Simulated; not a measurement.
Records of electronic-structure calculations.

**LiSc3 (built on the sites of a database entry of LiAl3): the cell at rest**

It takes space group Pm-3m (No. 221, cubic). The conventional cell has a = 4.476 Å, b = 4.476 Å, c = 4.476 Å, α = 90.00°, β = 90.00°, γ = 90.00°. Li has 12 Sc at 3.16 Å nearest. Sc has 4 Li at 3.16 Å and 8 Sc at 3.16 Å nearest. Farther neighbours are not listed.

```xyz
4
Lattice="4.4755 0.0000 0.0000 0.0000 4.4755 0.0000 0.0000 0.0000 4.4755" Properties=species:S:1:pos:R:3 pbc="T T T"
Li    0.0000    0.0000    0.0000
Sc    2.2378    2.2378    0.0000
Sc    2.2378    0.0000    2.2378
Sc    0.0000    2.2378    2.2378
```

```yaml
method: DFT PBEsol, scalar-relativistic, plane waves, PAW
program: unnamed code
settings_of_one_run: cutoff 420 eV, 12×12×12 k-mesh, Methfessel-Paxton occupations, smearing width 0.2 eV, PAW set soft 2
cost: 4 runs, 18 s in all on 4 threads of Arm Neoverse V2, shared host (the runs of this entry)
notes: The structure was built from a prototype and need not be the compound’s stable phase. The starting cell was built on a prototype and not taken from a measurement, so the phase need not exist.
space_group_after_relaxation_within_0p01_a: Pm-3m
lattice_constant_a: 4.476 Å
lattice_constant_b: 4.476 Å
lattice_constant_c: 4.476 Å
volume_per_atom: 22.4 Å³
```

The forces vanish by symmetry and the pressure is 0.000 GPa, within the tolerances set. The cell now holds 22.41 Å³/atom. The relaxation keeps the symmetry of its start, so it says nothing on stability against lower symmetry.

[Logs are printed without paths, hosts, clocks, repeated set-up lines and the standing remarks that a program may print on its own settings, such as how far it seeks lower states.]

[Hosts, paths, dates, database ids (printed as entryN), source tags and the programs' standing remarks are cut or masked in the printed files.]
